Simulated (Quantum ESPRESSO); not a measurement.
## Simulated XPS, UPS and emission spectra of CsSnI3

Wanted: projected DOS of CsSnI3, weighted into photoemission and X-ray emission spectra, at several levels of theory.

Program: Quantum ESPRESSO 7.5. Level of theory: DFT, PBE, plane waves, ultrasoft GBRV pseudopotentials, scalar-relativistic, in the first sound run; inputs show where later runs differ. Results are calculated unless marked as measured.

The database entry behind the starting cell lists a temperature of 500 K, so it need not match the best structure at ambient conditions.

### 1. The starting structure

It takes space group Pm-3m (No. 221, cubic). Conventional cell: a = 6.206 Å, b = 6.206 Å, c = 6.206 Å, α = 90.00°, β = 90.00°, γ = 90.00°. Cs has 12 I at 4.39 Å nearest. Nearest to I lie 2 Sn at 3.10 Å and 4 Cs at 4.39 Å. Nearest to Sn lie 6 I at 3.10 Å. Farther neighbours and most contacts between anions are not listed.

### 2. The base run: self-consistent run

First the self-consistent run; potential, DOS and bands follow from it in later steps.

Contents of scf.in:

```
&control
  calculation = 'scf'
  prefix = 'pes'
  outdir = './tmp'
  pseudo_dir = './pp'
  tprnfor = .true.
  tstress = .true.
/
&system
  ibrav = 0
  nat = 5
  ntyp = 3
  ecutwfc = 40.0
  ecutrho = 200.0
  occupations = 'smearing'
  nbnd = 36
  smearing = 'fd'
  degauss = 0.00147
/
&electrons
  conv_thr = 3e-08
  mixing_beta = 0.5
  electron_maxstep = 120
/
ATOMIC_SPECIES
Cs 132.9055 cs_pbe_v1.uspp.F.UPF
I 126.9045 i_pbe_v1.uspp.F.UPF
Sn 118.7100 sn_pbe_v1.4.uspp.F.UPF
CELL_PARAMETERS angstrom
 6.205700000 0.000000000 0.000000000
 0.000000000 6.205700000 0.000000000
 0.000000000 0.000000000 6.205700000
ATOMIC_POSITIONS crystal
Cs 0.000000000 0.000000000 0.000000000
I 0.500000000 0.500000000 0.000000000
I 0.500000000 0.000000000 0.500000000
I 0.000000000 0.500000000 0.500000000
Sn 0.500000000 0.500000000 0.500000000
K_POINTS automatic
4 4 4 0 0 0
```

Command:

```bash
OMP_NUM_THREADS=1 mpirun -n 4 pw.x -nk 4 -in scf.in > scf.out
```

The log of the run:

```text
Program PWSCF v.7.5 starts

     This program is part of the open-source Quantum ESPRESSO suite
     for quantum simulation of materials; please cite
         "P. Giannozzi et al., J. Phys.:Condens. Matter 21 395502 (2009);
         "P. Giannozzi et al., J. Phys.:Condens. Matter 29 465901 (2017);
         "P. Giannozzi et al., J. Chem. Phys. 152 154105 (2020);
          URL
     in publications or presentations arising from this work. More details at

     Parallel version (MPI & OpenMP), running on       4 processor cores
     Number of MPI processes:                 4
     Threads/MPI process:                     1

     MPI processes distributed on     1 nodes
     219436 MiB available memory on the printing compute node when the environment starts

     Current dimensions of program PWSCF are:
     Max number of different atomic species (ntypx) = 10
     Max number of k-points (npk) =  40000
     Max angular momentum in pseudopotentials (lmaxx) =  4
     Message from routine setup:
     using ibrav=0 with symmetry is DISCOURAGED, use correct ibrav instead

     K-points division:     npool     =       4
     Subspace diagonalization in iterative solution of the eigenvalue problem:
     a serial algorithm will be used

     G-vector sticks info
     --------------------
     sticks:   dense  smooth     PW     G-vecs:    dense   smooth      PW
     Sum        2185    1757    505                76957    55179    8409

     Using Slab Decomposition

     bravais-lattice index     =            0
     lattice parameter (alat)  =      11.7271  a.u.
     unit-cell volume          =    1612.7570 (a.u.)^3
     number of atoms/cell      =            5
     number of atomic types    =            3
     number of electrons       =        44.00
     number of Kohn-Sham states=           36
     kinetic-energy cutoff     =      40.0000  Ry
     charge density cutoff     =     200.0000  Ry
     scf convergence threshold =      3.0E-08
     mixing beta               =       0.5000
     number of iterations used =            8  plain     mixing
     Exchange-correlation=  SLA  PW   PBX  PBC
                           (   1   4   3   4   0   0   0)

     celldm(1)=  11.727073  celldm(2)=   0.000000  celldm(3)=   0.000000
     celldm(4)=   0.000000  celldm(5)=   0.000000  celldm(6)=   0.000000

     crystal axes: (cart. coord. in units of alat)
               a(1) = (   1.000000   0.000000   0.000000 )
               a(2) = (   0.000000   1.000000   0.000000 )
               a(3) = (   0.000000   0.000000   1.000000 )

     reciprocal axes: (cart. coord. in units 2 pi/alat)
               b(1) = (  1.000000  0.000000  0.000000 )
               b(2) = (  0.000000  1.000000  0.000000 )
               b(3) = (  0.000000  0.000000  1.000000 )

     PseudoPot. # 1 for Cs read from file:
     ./pp/cs_pbe_v1.uspp.F.UPF
     Pseudo is Ultrasoft + core correction, Zval =  9.0
     Generated by new atomic code, or converted to UPF format
     Using radial grid of  905 points,  6 beta functions with:
                l(1) =   0
                l(2) =   0
                l(3) =   1
                l(4) =   1
                l(5) =   2
                l(6) =   2
     Q(r) pseudized with  6 coefficients,  rinner =    1.500   1.500   1.500
                                                       1.500   1.500

     PseudoPot. # 2 for I  read from file:
     ./pp/i_pbe_v1.uspp.F.UPF
     Pseudo is Ultrasoft + core correction, Zval =  7.0
     Generated by new atomic code, or converted to UPF format
     Using radial grid of  893 points,  6 beta functions with:
                l(1) =   0
                l(2) =   0
                l(3) =   1
                l(4) =   1
                l(5) =   2
                l(6) =   2
     Q(r) pseudized with  8 coefficients,  rinner =    1.500   1.500   1.500
                                                       1.500   1.500

     PseudoPot. # 3 for Sn read from file:
     ./pp/sn_pbe_v1.4.uspp.F.UPF
     Pseudo is Ultrasoft + core correction, Zval = 14.0
     Generated by new atomic code, or converted to UPF format
     Using radial grid of  891 points,  6 beta functions with:
                l(1) =   0
                l(2) =   0
                l(3) =   1
                l(4) =   1
                l(5) =   2
                l(6) =   2
     Q(r) pseudized with  8 coefficients,  rinner =    1.350   1.350   1.350
                                                       1.350   1.350

     atomic species   valence    mass     pseudopotential
     Cs                9.00   132.90550     Cs( 1.00)
     I                 7.00   126.90450     I ( 1.00)
     Sn               14.00   118.71000     Sn( 1.00)

     48 Sym. Ops., with inversion, found

   Cartesian axes

     site n.     atom                  positions (alat units)
         1        Cs     tau(   1) = (   0.0000000   0.0000000   0.0000000  )
         2        I      tau(   2) = (   0.5000000   0.5000000   0.0000000  )
         3        I      tau(   3) = (   0.5000000   0.0000000   0.5000000  )
         4        I      tau(   4) = (   0.0000000   0.5000000   0.5000000  )
         5        Sn     tau(   5) = (   0.5000000   0.5000000   0.5000000  )

     number of k points=    10  Fermi-Dirac smearing, width (Ry)=  0.0015
                       cart. coord. in units 2pi/alat
        k(    1) = (   0.0000000   0.0000000   0.0000000), wk =   0.0312500
        k(    2) = (   0.0000000   0.0000000   0.2500000), wk =   0.1875000
        k(    3) = (   0.0000000   0.0000000  -0.5000000), wk =   0.0937500
        k(    4) = (   0.0000000   0.2500000   0.2500000), wk =   0.3750000
        k(    5) = (   0.0000000   0.2500000  -0.5000000), wk =   0.3750000
        k(    6) = (   0.0000000  -0.5000000  -0.5000000), wk =   0.0937500
        k(    7) = (   0.2500000   0.2500000   0.2500000), wk =   0.2500000
        k(    8) = (   0.2500000   0.2500000  -0.5000000), wk =   0.3750000
        k(    9) = (   0.2500000  -0.5000000  -0.5000000), wk =   0.1875000
        k(   10) = (  -0.5000000  -0.5000000  -0.5000000), wk =   0.0312500

     Dense  grid:    76957 G-vectors     FFT dimensions: (  54,  54,  54)

     Smooth grid:    55179 G-vectors     FFT dimensions: (  48,  48,  48)

     Estimated max dynamical RAM per process >     134.80 MB

     Estimated total dynamical RAM >     482.83 MB

     Check: negative core charge=   -0.000003

     Initial potential from superposition of free atoms

     starting charge      42.9602, renormalised to      44.0000
     Starting wfcs are   34 randomized atomic wfcs +    2 random wfcs

     total cpu time spent up to now is        1.1 secs

     per-process dynamical memory:    65.1 Mb

     Self-consistent Calculation

     iteration #  1     ecut=    40.00 Ry     beta= 0.50
     Davidson diagonalization with overlap
     ethr =  1.00E-02,  avg # of iterations =  5.8

     Threshold (ethr) on eigenvalues was too large:
     Diagonalizing with lowered threshold

     Davidson diagonalization with overlap
     ethr =  4.06E-04,  avg # of iterations =  4.0

     total cpu time spent up to now is        3.9 secs

     total energy              =    -419.56248207 Ry
     estimated scf accuracy    <       0.18738069 Ry

     iteration #  2     ecut=    40.00 Ry     beta= 0.50
     Davidson diagonalization with overlap
     ethr =  4.26E-04,  avg # of iterations =  3.4

     total cpu time spent up to now is        5.2 secs

     total energy              =    -419.60135856 Ry
     estimated scf accuracy    <       0.01091919 Ry

     iteration #  3     ecut=    40.00 Ry     beta= 0.50
     Davidson diagonalization with overlap
     ethr =  2.48E-05,  avg # of iterations =  7.2

     total cpu time spent up to now is        6.8 secs

     total energy              =    -419.60243696 Ry
     estimated scf accuracy    <       0.00157260 Ry

     iteration #  4     ecut=    40.00 Ry     beta= 0.50
     Davidson diagonalization with overlap
     ethr =  3.57E-06,  avg # of iterations =  5.5

     total cpu time spent up to now is        8.3 secs

     total energy              =    -419.60258050 Ry
     estimated scf accuracy    <       0.00015906 Ry

     iteration #  5     ecut=    40.00 Ry     beta= 0.50
     Davidson diagonalization with overlap
     ethr =  3.61E-07,  avg # of iterations =  2.5

     total cpu time spent up to now is        9.7 secs

     total energy              =    -419.60261137 Ry
     estimated scf accuracy    <       0.00000393 Ry

     iteration #  6     ecut=    40.00 Ry     beta= 0.50
     Davidson diagonalization with overlap
     ethr =  8.93E-09,  avg # of iterations =  5.6

     total cpu time spent up to now is       11.5 secs

     total energy              =    -419.60261655 Ry
     estimated scf accuracy    <       0.00000031 Ry

     iteration #  7     ecut=    40.00 Ry     beta= 0.50
     Davidson diagonalization with overlap
     ethr =  7.00E-10,  avg # of iterations =  4.9

     total cpu time spent up to now is       12.9 secs

     End of self-consistent calculation

          k = 0.0000 0.0000 0.0000 (  6931 PWs)   bands (ev):

   -18.0440 -17.8695 -17.8695 -17.8505 -17.8505 -17.8505  -9.0084  -8.2844
    -8.2844  -4.8347  -4.8347  -4.8347  -1.9777  -0.4516  -0.4516  -0.4516
     1.9323   1.9323   1.9323   2.0933   2.0933   2.0933   6.4543   7.3810
     7.3810   7.7119   7.7119   7.7119   8.9639   8.9639   8.9639  10.0543
    10.0543  10.0543  12.2693  12.2693

          k = 0.0000 0.0000 0.2500 (  6896 PWs)   bands (ev):

   -18.0438 -17.8695 -17.8688 -17.8506 -17.8506 -17.8505  -8.9309  -8.3775
    -8.2828  -4.8313  -4.8313  -4.8249  -2.5387  -0.3970  -0.3970   0.5688
     1.8240   1.8240   1.8488   2.0176   2.0176   2.0957   7.0380   7.1503
     7.7306   7.8710   7.9185   8.2087   8.2087   8.8787   8.8787   9.4269
    10.5115  10.5116  11.0212  11.7505

          k = 0.0000 0.0000-0.5000 (  6920 PWs)   bands (ev):

   -18.0436 -17.8695 -17.8681 -17.8507 -17.8507 -17.8505  -8.8106  -8.5134
    -8.2813  -4.8278  -4.8278  -4.8165  -2.8634  -0.3370  -0.3370   1.1875
     1.6897   1.6897   1.7706   1.9703   1.9703   2.7004   5.3526   7.9990
     8.1905   8.4702   8.5361   8.5786   8.6003   8.6003   9.6083   9.6083
     9.7070   9.8067   9.8067  11.0010

          k = 0.0000 0.2500 0.2500 (  6889 PWs)   bands (ev):

   -18.0437 -17.8691 -17.8684 -17.8507 -17.8506 -17.8506  -8.8551  -8.4035
    -8.3364  -4.8327  -4.8282  -4.8226  -2.9852  -0.3333   0.3195   0.7667
     1.4736   1.7684   1.8798   1.9394   2.1654   2.2196   6.9072   7.0831
     7.4890   8.0040   8.1451   8.2044   8.4665   8.7629   8.9958   9.8444
    10.0795  10.4096  10.9086  11.1497

          k = 0.0000 0.2500-0.5000 (  6904 PWs)   bands (ev):

[...]
9.7995   9.9634  10.3846  10.6877

          k = 0.0000-0.5000-0.5000 (  6872 PWs)   bands (ev):

[...]
9.5175   9.8989  10.4643  10.4643

          k = 0.2500 0.2500 0.2500 (  6899 PWs)   bands (ev):

[...]
10.4167  10.4845  10.4845  10.7721

          k = 0.2500 0.2500-0.5000 (  6886 PWs)   bands (ev):

[...]
10.0703  10.1617  10.7088  10.9184

          k = 0.2500-0.5000-0.5000 (  6920 PWs)   bands (ev):

   -18.0431 -17.8681 -17.8674 -17.8508 -17.8508 -17.8508  -8.5358  -8.5102
    -8.5102  -4.8436  -4.8436  -4.8386  -3.9597   0.7130   0.9008   1.1445
     1.1445   1.7446   2.1849   2.1849   2.5243   3.6064   4.8294   4.8294
     6.6331   7.7319   8.5444   8.5643   8.5643   9.1457   9.6536  10.3611
    10.3611  10.7833  10.8335  10.8337

          k =-0.5000-0.5000-0.5000 (  6872 PWs)   bands (ev):

   -18.0429 -17.8674 -17.8674 -17.8508 -17.8508 -17.8508  -8.5059  -8.5059
    -8.5059  -4.8547  -4.8547  -4.8547  -4.2560   0.9884   0.9884   0.9884
     1.7490   1.7490   2.5321   2.5321   2.5321   4.2812   4.5828   4.5828
     4.5828   7.2647   8.2695   8.2695   8.2695   9.4562   9.4562  10.8522
    10.8522  11.3017  11.3017  11.3017

     the Fermi energy is     4.4210 ev

!    total energy              =    -419.60261672 Ry
     estimated scf accuracy    <       0.00000002 Ry
     smearing contrib. (-TS)   =      -0.00000072 Ry
     internal energy E=F+TS    =    -419.60261600 Ry

     The total energy is F=E-TS. E is the sum of the following terms:
     one-electron contribution =    -123.38163302 Ry
     hartree contribution      =      80.25026989 Ry
     xc contribution           =    -218.46382891 Ry
     ewald contribution        =    -158.00742396 Ry

     convergence has been achieved in   7 iterations

     Forces acting on atoms (cartesian axes, Ry/au):

     atom    1 type  1   force =     0.00000000    0.00000000    0.00000000
     atom    2 type  2   force =     0.00000000    0.00000000    0.00000000
     atom    3 type  2   force =     0.00000000    0.00000000    0.00000000
     atom    4 type  2   force =     0.00000000    0.00000000    0.00000000
     atom    5 type  3   force =     0.00000000    0.00000000    0.00000000

     Total force =     0.000000     Total SCF correction =     0.000000

     Computing stress (Cartesian axis) and pressure

          total   stress  (Ry/bohr**3)                   (kbar)     P=        7.72
   0.00005246   0.00000000   0.00000000            7.72        0.00        0.00
   0.00000000   0.00005246   0.00000000            0.00        7.72        0.00
   0.00000000   0.00000000   0.00005246            0.00        0.00        7.72

     XML data file, charge density, pseudopotentials, collected wavefunctions

     Called by init_run:

     Called by electrons:

     Called by c_bands:

     Called by *egterg:

     Called by h_psi:
                                        0.00s GPU  (     142 calls)

     General routines

     Parallel routines

=------------------------------------------------------------------------------=
   JOB DONE.
=------------------------------------------------------------------------------=
```

The job ended after 16 s (4 MPI ranks of Arm Neoverse V2, shared host; 62 s of CPU time).

Numbers from this step:

```yaml
free_energy: -5708.9844 eV
fermi_energy: 4.421 eV
pressure: 0.772 GPa
gap_on_the_k_mesh: 0.3016 eV
```

At this level the gap is 0.30 eV on the k-mesh of the self-consistent run, which can miss the band edges.

(Part 1 of 17 ends here.)

[Logs are printed without paths, hosts, clocks, repeated set-up lines and the standing remarks that a program may print on its own settings, such as how far it seeks lower states.]

[Hosts, paths, dates, database ids (printed as entryN), source tags and the programs' standing remarks are cut or masked in the printed files.]

[Maps of the electrostatic potential energy from the unnamed code leave out the sawtooth potential of an applied field or a dipole correction, so their vacuum need not be flat; work functions include it.]

[Peak lists hold at most the 14 tallest peaks of each spectrum; further lines can be left out.]
